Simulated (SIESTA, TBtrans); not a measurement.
# Green-function transport: 13 atomic layers of AlAs(001), As-terminated, between Pd(100) leads (relaxed at zero bias, lead layers held), part 3 of 3

Which level of theory is enough for the transmission of 13 atomic layers of AlAs(001), As-terminated, between Pd(100) leads (relaxed at zero bias, lead layers held)? The current runs along the third cell vector; the first and last atoms are layers of the leads.

SIESTA 5.4.2 and TBtrans 5.4.2; PBE, numerical atomic orbitals (DZP), PseudoDojo norm-conserving files converted to PSML; other levels are named step by step (the session's first sound run).

So far, conductance (G₀): step 5 (transmission at zero bias, case PBE, DZP, periodic) 0.00230. Also open channels of the lead: step 5 3.16.

In doubt: a PseudoDojo file used here is known to give poor structures and forces (steps 6, 7), which bears on pressures, cells, forces and phonons.

### 6. Self-consistent junction, 0 V, case basis SZP

This step: PBE, numerical atomic orbitals (SZP), PseudoDojo norm-conserving files converted to PSML; periodic run of the junction (SIESTA 5.4.2).

Changed here: basis SZP. A smaller basis is cheaper as a rule and a larger one more complete; the conductance shows what that is worth. The electrode was run again at this level first.

DEV.fdf reads:

```
SystemLabel DEV
NumberOfAtoms 39
NumberOfSpecies 3
%block ChemicalSpeciesLabel
  1 46 Pd
  2 33 As
  3 13 Al
%endblock ChemicalSpeciesLabel
LatticeConstant 1.0 Ang
%block LatticeVectors
  3.940000 0.000000 0.000000
  0.000000 3.940000 0.000000
  0.000000 0.000000 44.831341
%endblock LatticeVectors
AtomicCoordinatesFormat Ang
%block AtomicCoordinatesAndAtomicSpecies
  0.000000 0.000000 0.985000 1
  1.970000 1.970000 0.985000 1
  1.970000 0.000000 2.955000 1
  0.000000 1.970000 2.955000 1
  0.000000 0.000000 4.925000 1
  1.970000 1.970000 4.925000 1
  1.970000 0.000000 6.895000 1
  0.000000 1.970000 6.895000 1
  0.000000 0.000000 8.902127 1
  1.970000 1.970000 8.851936 1
  1.970000 -0.000000 10.826100 1
  0.000000 1.970000 10.947727 1
  -0.000000 -0.000000 12.528078 2
  1.970000 0.000000 14.072189 3
  1.970000 1.970000 15.552217 2
  0.000000 1.970000 17.029981 3
  0.000000 -0.000000 18.497887 2
  1.970000 0.000000 19.964523 3
  1.970000 1.970000 21.429585 2
  0.000000 1.970000 22.895406 3
  0.000000 0.000000 24.361839 2
  1.970000 0.000000 25.831204 3
  1.970000 1.970000 27.310291 2
  0.000000 1.970000 28.790177 3
  -0.000000 -0.000000 30.333629 2
  1.970000 -0.000000 31.914616 1
  0.000000 1.970000 32.035548 1
  0.000000 -0.000000 33.959818 1
  1.970000 1.970000 34.010354 1
  1.970000 -0.000000 35.972271 1
  0.000000 1.970000 35.960470 1
  0.000000 0.000000 37.936341 1
  1.970000 1.970000 37.936341 1
  1.970000 0.000000 39.906341 1
  0.000000 1.970000 39.906341 1
  0.000000 0.000000 41.876341 1
  1.970000 1.970000 41.876341 1
  1.970000 0.000000 43.846341 1
  0.000000 1.970000 43.846341 1
%endblock AtomicCoordinatesAndAtomicSpecies
XC.Functional GGA
XC.Authors PBE
PAO.BasisSize SZP
PAO.EnergyShift 0.01 Ry
PAO.SplitNorm 0.15
Mesh.Cutoff 300 Ry
ElectronicTemperature 300 K
Spin non-polarized
MaxSCFIterations 200
SCF.MustConverge true
SCF.DM.Tolerance 0.0001
SCF.H.Tolerance 0.001 eV
SCF.Mixer.Method Pulay
SCF.Mixer.Weight 0.05
SCF.Mixer.History 10
WriteMullikenPop 1
%block kgrid.MonkhorstPack
  8 0 0 0.0
  0 8 0 0.0
  0 0 2 0.0
%endblock kgrid.MonkhorstPack
%block TS.Elecs
  Left
  Right
%endblock TS.Elecs
%block TS.Elec.Left
  HS ELEC.TSHS
  DM-init bulk
  chemical-potential Left
  semi-inf-direction -A3
  electrode-position 1
  bulk true
  Eta 0.0001 eV
  Out-of-core true
  tbt.Out-of-core false
%endblock TS.Elec.Left
%block TS.Elec.Right
  HS ELEC.TSHS
  DM-init bulk
  chemical-potential Right
  semi-inf-direction +A3
  electrode-position end -1
  bulk true
  Eta 0.0001 eV
  Out-of-core true
  tbt.Out-of-core false
%endblock TS.Elec.Right
%block TS.ChemPots
  Left
  Right
%endblock TS.ChemPots
%block TS.ChemPot.Left
  mu V/2
  contour.eq
    begin
      C-Left
      T-Left
    end
%endblock TS.ChemPot.Left
%block TS.Contour.C-Left
  part circle
  from -110.0 eV + V/2 to -10 kT + V/2
  points 40
  method g-legendre
%endblock TS.Contour.C-Left
%block TS.Contour.T-Left
  part tail
  from prev to inf
  points 10
  method g-fermi
%endblock TS.Contour.T-Left
%block TS.ChemPot.Right
  mu -V/2
  contour.eq
    begin
      C-Right
      T-Right
    end
%endblock TS.ChemPot.Right
%block TS.Contour.C-Right
  part circle
  from -110.0 eV - V/2 to -10 kT - V/2
  points 40
  method g-legendre
%endblock TS.Contour.C-Right
%block TS.Contour.T-Right
  part tail
  from prev to inf
  points 10
  method g-fermi
%endblock TS.Contour.T-Right
TS.Elecs.Neglect.Principal true
TS.Contours.Eq.Pole 2.5 eV
%block TS.Contours.nEq
  neq
%endblock TS.Contours.nEq
%block TS.Contour.nEq.neq
  part line
  from -|V|/2 - 5 kT to |V|/2 + 5 kT
  delta 0.02 eV
  method mid-rule
%endblock TS.Contour.nEq.neq
Diag.ParallelOverK true
SaveElectrostaticPotential true
DM.UseSaveDM true
SolutionMethod diagon
TS.HS.Save true
```

Started as:

```
> OMP_NUM_THREADS=1 mpirun -n 4 siesta DEV.fdf > szp.scf0.out
```

What it wrote:

```text
[...]
initatomlists: Number of atoms, orbitals, and projectors:     39   490   702
siesta: k-grid: Number of k-points = 77
Attempting to read DM from file... Failed...
InitMesh: MESH = 48 x 48 x 480 = 1105920
[...]
iscf     Eharris(eV)        E_KS(eV)     FreeEng(eV)     dDmax    Ef(eV) dHmax(eV)
[...]
scf:   35  -116397.862896  -116397.862893  -116398.001340  0.000119 -5.088444  0.001740
   scf:   36  -116397.862893  -116397.862893  -116398.001340  0.000022 -5.088442  0.002393
   scf:   37  -116397.862898  -116397.862896  -116398.001340  0.000025 -5.088438  0.001696
   scf:   38  -116397.862897  -116397.862896  -116398.001341  0.000009 -5.088411  0.000782
[...]
SCF Convergence by DM+H criterion
max |DM_out - DM_in|         :     0.0000089734
max |H_out - H_in|      (eV) :     0.0007819814
SCF cycle converged after 38 iterations
siesta:         Total = -116397.862896
siesta:         Fermi =      -5.088411
Job completed
```

It took 6.4 min on 4 MPI ranks of Arm Neoverse V2, shared host; peak memory 1.5 GiB.

This step gave:

```
free energy  : -116398.0013 eV
Fermi energy : -5.088 eV
orbitals     : 490
lead step    : 0.01724 eV
```

Counted from each run's Fermi level, the end layer's on-site energies lie 0.017 eV from those of the bulk electrode, a small step on average. The largest force on an atom between the electrode layers is 0.50 eV/Å.

### 7. Transmission at zero bias, case basis SZP

This step: PBE, numerical atomic orbitals (SZP), PseudoDojo norm-conserving files converted to PSML; Hamiltonian of the periodic cell between leads' self-energies (TBtrans 5.4.2).

TBT.fdf reads:

```
TS.Voltage 0 eV
TBT.HS DEV.TSHS
%block TBT.k
  14 0 0 0.0
  0 14 0 0.0
  0 0 1 0.0
%endblock TBT.k
%block TBT.Contour.line
  from -1.02 eV to 1.02 eV
  delta 0.04 eV
  method mid-rule
%endblock TBT.Contour.line
TBT.T.Bulk true
TBT.DOS.Gf true
TBT.T.Eig 0
TBT.Elecs.Eta 0.0001 eV
%include DEV.fdf
```

Started as:

```
> OMP_NUM_THREADS=1 mpirun -n 4 tbtrans TBT.fdf > szp.tbt0.out
```

What it wrote:

```text
[set-up: chosen lines alone; mixer, timer, moment and ruler lines and repeats of a warning are left out throughout]
                           *  WELCOME TO TBtrans  *
reinit: Reading from file TBT.fdf
reinit: System Label: DEV
tbt: Number of transport k-points = 100
tbt: Electronic temperature (reference)             =  300.0000 K
tbt: No applied bias
tbt:           >> Electrodes <<
tbt: >> Left
tbt:   Chemical shift                               =    0.000000 eV
tbt:   Electronic temperature                       =  300.000000 K
[...]
tbt:   Electronic temperature                       =  300.000000 K
tbt:   Electrode self-energy imaginary Eta          =  0.1000E-03 eV
ts:              >> TBtrans contour <<
 Left principal cell is perfect!
 Right principal cell is perfect!
Region (23): [A]-device
  [ 9 -- 31 ]
  [ 1 -- 8 ]
  [ 9 -- 14 ]
  [ 32 -- 39 ]
  [ 25 -- 31 ]
Region (4): [TRI] device region
tbt: [memory] sum of electrode and sparse: 10.374 MB
tbt: Estimated file size of DEV.TBT.nc: 9.601 MB
[...]
Currents (ensure entire Fermi function window):
Left -> Right, V [V] / I [A]:  0.00000     V /  0.00000     A
Left -> Right, V [V] / P [W]:  0.00000     V /  0.00000     W
```

The job ended after 2.3 min (4 MPI ranks; peak memory 0.22 GiB).

This step gave:

```
transmission at the Fermi level : 0.002520
open channels of the lead       : 3.078
conductance                     : 0.002425 G₀
conductance per area            : 1.21e12 S/m²
```

One spin. Transmission against energy, zero at the Fermi level:

```tsv
energy (eV)	transmission
-1.000	0.00844
-0.960	0.00644
-0.880	0.00451
-0.840	0.00385
-0.800	0.00343
-0.720	0.00281
-0.680	0.00253
-0.640	0.00226
-0.560	0.00215
-0.520	0.00212
-0.440	0.00213
-0.400	0.00208
-0.360	0.00195
-0.280	0.00219
-0.240	0.00212
-0.200	0.00271
-0.120	0.00237
-0.080	0.00307
-0.040	0.00255
0.000	0.00252
0.040	0.00198
0.080	0.00192
0.120	0.00502
0.200	0.00196
0.240	0.00180
0.280	0.00178
0.360	0.00123
0.400	0.00107
0.440	0.00106
0.520	0.00143
0.560	0.00150
0.640	0.00131
0.680	0.00138
0.720	0.00217
0.760	0.0162
0.800	0.00313
0.840	0.00802
0.880	0.00712
0.960	0.0153
1.000	0.0200
```

The conductance is 0.00243 G0, 5.6 % over that of the case PBE, DZP, periodic. Per area that is a resistance of 0.826 Ω µm².

### 8. Levels compared

This step: transmission of one junction over levels of basis, functional and code, with cost (SIESTA post-processed).

The levels are set side by side. They share one geometry, unless a row names other leads, so they differ by the settings that each row names.

Times from shared hosts. Ladder, by row:

```tsv
level	program	T at E_F, sum over listed spins	conductance (G0)	r.m.s. of T(E) from the first row	core-minutes, all zero-bias steps
PBE, DZP, periodic	TBtrans	0.002486	0.002297	0	81.51
basis SZP	TBtrans	0.00252	0.002425	0.004277	35.81
```

1e-10 stands for smaller values and for energies where a level's lead has no channel. Transmission against energy, zero at the Fermi level:

```tsv
energy (eV)	PBE, DZP, periodic	basis SZP
-1.000	0.00812	0.00844
-0.920	0.00509	0.00528
-0.800	0.00316	0.00343
-0.720	0.00261	0.00281
-0.600	0.00218	0.00222
-0.520	0.00200	0.00212
-0.440	0.00187	0.00213
-0.320	0.00191	0.00216
-0.240	0.00205	0.00212
-0.160	0.00208	0.00220
-0.040	0.00252	0.00255
0.000	0.00249	0.00252
0.040	0.00182	0.00198
0.160	0.0148	0.00248
0.240	0.00189	0.00180
0.320	0.00161	0.00162
0.440	0.00131	0.00106
0.520	0.00179	0.00143
0.600	0.00210	0.00144
0.720	0.0195	0.00217
0.800	0.0135	0.00313
0.920	0.0197	0.0105
1.000	0.0245	0.0200
```

### 9. Results

- conductance, PBE, DZP, periodic: 0.00230 G₀
- conductance, basis SZP: 0.00243 G₀
- largest force component left on a free atom in the relaxation shown, at its settings: 0.0763 eV/Å

What this shows: The conductance is 0.00230 G0 by PBE, DZP, periodic and spans 0.00230 (PBE, DZP, periodic) to 0.00243 G0 (basis SZP) over the 2 levels of the ladder counted here; side tests aren't counted. So the choice hardly matters here. In the case PBE, DZP, periodic the junction passes 0.072 % of what the lead's channels allow, which is tunnelling. Among rungs that give a conductance the cost spans 36 to 82 core-minutes on shared hosts, where costs within about 30 % count as alike and the number of cycles enters too; among the ladder's rungs the cheapest within 10 % of the conductance by PBE, DZP, periodic is basis SZP, a match at the Fermi level that need not hold over the whole curve. In the case PBE, DZP, periodic T(E) doesn't run one way near the Fermi level; it lies from 0.0018 to 0.0025 within 0.08 eV. The transverse mesh and the energy step were not refined, so the conductance is not shown to be converged. The barrier is strained to the lead's lattice, with one termination and registry; semilocal functionals give it too small a gap. Of the session's 8 records, 1 is not shown: repeated electrode runs and relaxations, cycles of the same form as earlier ones, some side tests of settings, or summaries that rest on unsound runs.

[Logs are printed without paths, hosts, clocks, repeated set-up lines and the standing remarks that a program may print on its own settings, such as how far it seeks lower states.]

[Hosts, paths, dates, database ids (printed as entryN), source tags and the programs' standing remarks are cut or masked in the printed files.]

[The hand estimate by Mott's formula is printed only where it lies within 25 % of the full integral.]
